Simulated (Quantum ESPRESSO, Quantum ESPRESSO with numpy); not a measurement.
# CeO2 (invented, started as CdI2): deformation potentials from strained cells, part 2 of 3

Wanted: volume and shear deformation potentials of CeO2 (invented, started as CdI2), with elastic constants from the same runs. The cell was relaxed beforehand at this level; its volume lies 24.8 % over that of the starting entry.

Quantum ESPRESSO 7.5; DFT PBE, scalar-relativistic, plane waves, SSSP efficiency pseudopotentials.

So far. Step 2 (Ground state): At this level the gap is 2.30 eV on the k-mesh of the self-consistent run, which can miss the band edges. Step 3 (Effective masses): The refined gap is 2.297 eV, within a few meV of the value on the ground-state mesh. Spin–orbit coupling is left out, and with these heavy atoms it can move the edges and change the masses.

## (8) Ground state of the strained cell: along x, +1 %

A stretch along x gives the potentials and stresses for that axis.

The cell differs from the one that the last finished run ended in (a 3.585 → 3.658 Å, b 3.585 → 3.631 Å, c 5.362 → 5.416 Å, γ 120.0 → 120.2°).

relax.in reads:

```
&control
   calculation = 'relax'
   prefix = 'x'
   outdir = './tmp'
   pseudo_dir = './pseudo'
   tprnfor = .true.
   tstress = .true.
   forc_conv_thr = 1.5d-04
   etot_conv_thr = 1.0d-06
   nstep = 40
/
&system
   ibrav = 0
   nat = 3
   ntyp = 2
   ecutwfc = 60.0
   ecutrho = 480.0
   occupations = 'fixed'
   nbnd = 14
/
&electrons
   conv_thr = 1.0d-10
   mixing_beta = 0.7
   electron_maxstep = 100
/
&ions
/
ATOMIC_SPECIES
 Ce    140.1160  Ce.upf
 O      15.9990  O.upf
CELL_PARAMETERS angstrom
     3.657708062    0.000000000    0.000000000
    -1.828854031    3.136305051    0.000000000
     0.000000000    0.000000000    5.416138887
ATOMIC_POSITIONS crystal
 Ce     0.000000000   0.000000000   0.000000000
 O      0.333333333   0.666666667   0.167208150
 O      0.666666667   0.333333333   0.832791850
K_POINTS automatic
 6 6 4 0 0 0
```

Launch:

```bash
> OMP_NUM_THREADS=1 mpirun -n 4 pw.x -nk 4 -in relax.in > relax.out
```

Log:

```text
[banner, memory and clock lines left out]
Program PWSCF v.7.5

     file Ce.upf: wavefunction(s)  6S 0P 5D 0D 4F 0F renormalized
     file O.upf: wavefunction(s)  2P renormalized
     Message from routine setup:
     using ibrav=0 with symmetry is DISCOURAGED, use correct ibrav instead

     G-vector sticks info

     bravais-lattice index     =            0
     lattice parameter (alat)  =       6.9121  a.u.
     unit-cell volume          =     419.2893 (a.u.)^3
[...]
bfgs converged in   7 scf cycles and   6 bfgs steps
     (criteria: energy <  1.0E-06 Ry, force <  1.5E-04 Ry/Bohr)

     End of BFGS Geometry Optimization

     Final energy             =    -565.7853789163 Ry

     File ./tmp/x.bfgs deleted, as requested
Begin final coordinates

ATOMIC_POSITIONS (crystal)
[...]
O                0.3329116149        0.6658232309        0.1656017421
O                0.6670883851        0.3341767691        0.8343982579
End final coordinates

     XML data file, charge density, pseudopotentials, collected wavefunctions
[key lines of the parts left out:]
!    total energy              =    -565.78537892 Ry
convergence has been achieved in   7 iterations
```

Elapsed: 4 min, on 4 MPI ranks of Arm Neoverse V2, shared host; peak memory 0.27 GiB.

Step by step:

| step | energy less that of the first step (eV) | largest force (eV/Å) |
| --- | --- | --- |
| 1 | 0.0000 | 0.0914 |
| 2 | -0.0003 | 0.0724 |
| 3 | -0.0006 | 0.0514 |
| 4 | -0.0008 | 0.0204 |
| 5 | -0.0008 | 0.0049 |
| 6 | -0.0008 | 0.0043 |
| 7 | -0.0008 | 0.0036 |

Final coordinates:

```cif
data_structure
_symmetry_space_group_name_H-M 'P 1'
_symmetry_Int_Tables_number 1
_cell_length_a 3.6577
_cell_length_b 3.6306
_cell_length_c 5.4161
_cell_angle_alpha 90.000
_cell_angle_beta 90.000
_cell_angle_gamma 120.247
_cell_volume 62.13
loop_
_atom_site_label
_atom_site_type_symbol
_atom_site_fract_x
_atom_site_fract_y
_atom_site_fract_z
_atom_site_occupancy
Ce1 Ce 0.00000 0.00000 0.00000 1
O2 O 0.33291 0.66582 0.16560 1
O3 O 0.66709 0.33418 0.83440 1
```

The relaxation ends 0.3 meV an atom lower, with a largest force of 0.0036 eV/Å.

## (9) Strained cell: along x, +1 %

bands.in reads:

```
&control
  verbosity = 'high'
   calculation = 'bands'
   prefix = 'x'
   outdir = './tmp'
   pseudo_dir = './pseudo'
/
&system
  nbnd = 18
   ibrav = 0
   nat = 3
   ntyp = 2
   ecutwfc = 60.0
   ecutrho = 480.0
   occupations = 'fixed'
/
&electrons
  diago_full_acc = .true.
  diago_thr_init = 1.0d-9
   conv_thr = 1.0d-10
   mixing_beta = 0.7
   electron_maxstep = 100
/
ATOMIC_SPECIES
 Ce    140.1160  Ce.upf
 O      15.9990  O.upf
CELL_PARAMETERS angstrom
     3.657708062    0.000000000    0.000000000
    -1.828854031    3.136305051    0.000000000
     0.000000000    0.000000000    5.416138887
ATOMIC_POSITIONS crystal
 Ce     0.000000000   0.000000000   0.000000000
 O      0.332911615   0.665823231   0.165601742
 O      0.667088385   0.334176769   0.834398258
K_POINTS crystal
 7
   0.000000000  0.000000000  0.500000000 1
   0.500000000  0.500000000  0.000000000 1
   0.000000000  0.500000000  0.000000000 1
   0.500000000  0.000000000  0.000000000 1
  -0.431323089  0.215661545  0.500000000 1
  -0.215661544 -0.215661545  0.500000000 1
  -0.215661544  0.431323089  0.500000000 1
```

Launch:

```bash
> OMP_NUM_THREADS=1 mpirun -n 4 pw.x -nk 4 -in bands.in > bands.out
```

Log:

```text
[banner, memory and clock lines left out]
Program PWSCF v.7.5

     file Ce.upf: wavefunction(s)  6S 0P 5D 0D 4F 0F renormalized
     file O.upf: wavefunction(s)  2P renormalized

     Atomic positions and unit cell read from directory:
     ./tmp/x.save/

     Message from routine setup:
     using ibrav=0 with symmetry is DISCOURAGED, use correct ibrav instead

     G-vector sticks info

     bravais-lattice index     =            0
     lattice parameter (alat)  =       6.9121  a.u.
     unit-cell volume          =     419.2893 (a.u.)^3
[...]
-27.6238 -13.9464 -11.2650 -10.4888 -10.3864  -7.0697   1.9039   2.7015
[...]
7.0524   7.5275

          k = 0.0000 0.5831 0.0000 (  3274 PWs)   bands (ev):

[...]
7.0664   7.4909

          k = 0.5000 0.2916 0.0000 (  3276 PWs)   bands (ev):

[...]
7.0524   7.5275

     [... levels at further points cut ...]
          k =-0.2157 0.3773 0.3377 (  3284 PWs)   bands (ev):

   -27.6504 -13.4576 -12.3261 -10.5044  -8.9847  -7.8159   2.5052   2.7890
     2.8719   3.5771   4.0695   4.3175   6.7137   6.7644   6.8459   6.9635
     7.0604   7.2499

     XML data file, pseudopotentials, collected wavefunctions
```

Run time: 3.5 s. Hardware: 4 MPI ranks; peak memory 0.23 GiB.

From the highest filled level of the list; bands 1 to 12 are filled. Levels at the listed points:

```
     k1       k2   k3  band 10 (eV)  band 11 (eV)  band 12 (eV)  band 13 (eV)  band 14 (eV)  band 15 (eV)
      0        0  0.5       -0.9323       -0.3335       -0.3035         2.248         2.454         2.463
    0.5      0.5    0       -0.3617       -0.2718       -0.1676         2.385         2.403         2.493
      0      0.5    0       -0.3775        -0.208       -0.1671         2.378         2.406         2.507
    0.5        0    0       -0.3617       -0.2718       -0.1676         2.385         2.403         2.493
-0.4313   0.2157  0.5       -0.7071       -0.2875       -0.0184         2.393         2.452         2.522
-0.2157  -0.2157  0.5       -0.7403        -0.248             0         2.396         2.447         2.528
-0.2157   0.4313  0.5       -0.7403        -0.248             0         2.396         2.447         2.528
```

## (10) Deformation potentials

Levels of different cells share no zero. Differences between bands need none; single edges are taken against the potential at the nuclei.

This step: DFT PBE, scalar-relativistic, plane waves, SSSP efficiency pseudopotentials (Quantum ESPRESSO with numpy post-processing).

This step gave:

* modulus for uniform scaling (Voigt): 66.8 GPa
* conduction volume potential: -1.386 eV, from the electrostatic potential at the nuclei
* valence volume potential: 1.407 eV, from the electrostatic potential at the nuclei
* volume deformation potential of the gap: -2.793 eV, dE_gap/dlnV

Central differences at +-0.01; hydro per unit volume strain; mean over a degenerate set; potential at the nuclei: smooth potential under a Gaussian of 0.2 Å, mean over atoms; neither reference gives absolute potentials. Deformation, by row:

```
strain        band             point  kx (Å⁻¹)  ky (Å⁻¹)  kz (Å⁻¹)  dE/d(strain), from the electrostatic potential at the nuclei (eV)  the same from the deepest semicore band (eV)  lowest branch less the mean (eV)  highest branch less the mean (eV)
 hydro  conduction                 A         0         0     -0.58                                                             -1.386                                             -                                 -                                  -
 hydro  conduction                 M    -0.867     0.501         0                                                             -1.548                                             -                                 -                                  -
 hydro     valence  (0.22,0.22,-0.5)    -0.748         0     -0.58                                                              1.407                                             -                                 -                                  -
```

One per cent more volume, by uniform scaling, moves the gap of 2.30 eV by -28 meV.

## (11) Ground state of the strained cell: along x, -1 %

A run of this session that gave no result, listed at the end.

This step: DFT PBE, scalar-relativistic, plane waves, SSSP efficiency pseudopotentials (Quantum ESPRESSO 7.5).

The cell differs from the one that the last finished run ended in (a 3.658 → 3.585 Å, b 3.631 → 3.612 Å, γ 120.2 → 119.8°).

relax.in, as its differences from that of step 8:

```diff
@@ -31,4 +31,4 @@
 CELL_PARAMETERS angstrom
-     3.657708062    0.000000000    0.000000000
-    -1.828854031    3.136305051    0.000000000
+     3.585278200    0.000000000    0.000000000
+    -1.792639100    3.136305051    0.000000000
      0.000000000    0.000000000    5.416138887
```

Launch:

```bash
> OMP_NUM_THREADS=1 mpirun -n 4 pw.x -nk 4 -in relax.in > relax.out
```

Log:

```text
[banner, memory and clock lines left out]
Program PWSCF v.7.5

     file Ce.upf: wavefunction(s)  6S 0P 5D 0D 4F 0F renormalized
     file O.upf: wavefunction(s)  2P renormalized
     Message from routine setup:
     using ibrav=0 with symmetry is DISCOURAGED, use correct ibrav instead

     G-vector sticks info

     bravais-lattice index     =            0
     lattice parameter (alat)  =       6.7752  a.u.
     unit-cell volume          =     410.9865 (a.u.)^3
     number of atoms/cell      =            3
     number of atomic types    =            2
     number of electrons       =        24.00
     number of Kohn-Sham states=           14
     kinetic-energy cutoff     =      60.0000  Ry
     charge density cutoff     =     480.0000  Ry
     scf convergence threshold =      1.0E-10
     mixing beta               =       0.7000
     number of iterations used =            8  plain     mixing
     energy convergence thresh.=      1.0E-06
     force convergence thresh. =      1.5E-04
     Exchange-correlation= SLA  PW   PBX  PBC
                           (   1   4   3   4   0   0   0)
     nstep                     =           40

     celldm(1)=   6.775194  celldm(2)=   0.000000  celldm(3)=   0.000000
     celldm(4)=   0.000000  celldm(5)=   0.000000  celldm(6)=   0.000000

     crystal axes: (cart. coord. in units of alat)
               a(1) = (   1.000000   0.000000   0.000000 )
               a(2) = (  -0.500000   0.874773   0.000000 )
               a(3) = (   0.000000   0.000000   1.510661 )

     reciprocal axes: (cart. coord. in units 2 pi/alat)
               b(1) = (  1.000000  0.571577 -0.000000 )
               b(2) = (  0.000000  1.143154  0.000000 )
               b(3) = (  0.000000 -0.000000  0.661962 )

     PseudoPot. # 1 for Ce read from file:
     ./pseudo/Ce.upf
     Pseudo is Projector augmented-wave + core cor, Zval = 12.0
     Shape of augmentation charge: BESSEL
     Using radial grid of 1102 points,  8 beta functions with:
                l(1) =   0
                l(2) =   0
                l(3) =   1
[...]
Q(r) pseudized with 0 coefficients

     PseudoPot. # 2 for O  read from file:
     ./pseudo/O.upf
     Pseudo is Projector augmented-wave + core cor, Zval =  6.0
     Shape of augmentation charge: BESSEL
     Using radial grid of 1095 points,  4 beta functions with:
[...]
l(3) =   1
                l(4) =   1
     Q(r) pseudized with 0 coefficients

     atomic species   valence    mass     pseudopotential
     Ce               12.00   140.11600     Ce( 1.00)
     O                 6.00    15.99900     O ( 1.00)

      4 Sym. Ops., with inversion, found

   Cartesian axes

     site n.     atom                  positions (alat units)
[...]
k =-0.5000-0.0953-0.3310 (  3216 PWs)   bands (ev):

[...]
k = 0.0000 0.1905-0.1655 (  3243 PWs)   bands (ev):

[...]
k = 0.0000 0.3811-0.1655 (  3218 PWs)   bands (ev):

[...]
k =-0.3333 0.1905-0.1655 (  3217 PWs)   bands (ev):

[...]
k =-0.3333 0.3811-0.1655 (  3225 PWs)   bands (ev):

   -27.3840 -13.5926 -12.1830 -10.2570  -9.0331  -7.3007   2.4261   3.0103
[...]
k = 0.5000-0.0953-0.1655 (  3229 PWs)   bands (ev):

   -27.3815 -13.6187 -12.1404 -10.2638  -9.0700  -7.2913   2.4329   3.0502
[...]
highest occupied, lowest unoccupied level (ev):     4.4176    6.7943

!    total energy              =    -565.78532869 Ry
     total all-electron energy =      -783.479114 Ry
[...]
The total energy is the sum of the following terms:
     one-electron contribution =     -79.70628551 Ry
     hartree contribution      =      53.62108146 Ry
     xc contribution           =     -28.69410141 Ry
     ewald contribution        =     -87.20462051 Ry
     one-center paw contrib.   =    -423.80140271 Ry

     convergence has been achieved in  31 iterations

     Forces acting on atoms (cartesian axes, Ry/au):

[...]
atom    2 type  2   force =     0.00000000    0.00023218    0.00061858
     atom    3 type  2   force =     0.00000000   -0.00023218   -0.00061858

     Total force =     0.000934     Total SCF correction =     0.000002

     Computing stress (Cartesian axis) and pressure

          total   stress  (Ry/bohr**3)                   (kbar)     P=        9.83
[...]
0.00000000   0.00005632   0.00000102            0.00        8.29        0.15
   0.00000000   0.00000102  -0.00000047            0.00        0.15       -0.07

     Energy error            =      1.6E-05 Ry
     Gradient error          =      6.2E-04 Ry/Bohr

     number of scf cycles    =   4
     number of bfgs steps    =   3

     energy             old  =    -565.7853128577 Ry
     energy             new  =    -565.7853286910 Ry

     CASE: energy            _new < energy            _old

     new trust radius        =       0.0029874008 bohr
     new conv_thr            =            4.1E-12 Ry

ATOMIC_POSITIONS (crystal)
[...]
O                0.3335713028        0.6671426067        0.1688176468
O                0.6664286972        0.3328573933        0.8311823532

     Writing config-only to output data dir ./tmp/x.save/ :
     XML data file
     NEW-OLD atomic charge density approx. for the potential

     per-process dynamical memory:    77.9 Mb

     Self-consistent Calculation

[...]
Threshold (ethr) on eigenvalues was too large:
     Diagonalizing with lowered threshold

[...]
total energy              =    -565.78533068 Ry
     estimated scf accuracy    <          8.9E-10 Ry

     iteration # 14     ecut=    60.00 Ry     beta= 0.70
     Davidson diagonalization with overlap
     ethr =  2.58E-12,  avg # of iterations =  1.0

     total energy              =    -565.78533068 Ry
     estimated scf accuracy    <          9.6E-10 Ry

     iteration # 15     ecut=    60.00 Ry     beta= 0.70
     Davidson diagonalization with overlap
     ethr =  2.58E-12,  avg # of iterations =  1.0
```

Elapsed: 3.7 min, on 4 MPI ranks; peak memory 0.18 GiB.

The run was cut off at the time limit before the relaxation met all its tests.

(Continued in part 3 of 3.)

[Launcher and loader lines and one remark on files are left out of these logs.]

[Logs are printed without paths, hosts, clocks, repeated set-up lines and the standing remarks that a program may print on its own settings, such as how far it seeks lower states.]

[Hosts, paths, dates, database ids (printed as entryN), source tags and the programs' standing remarks are cut or masked in the printed files.]
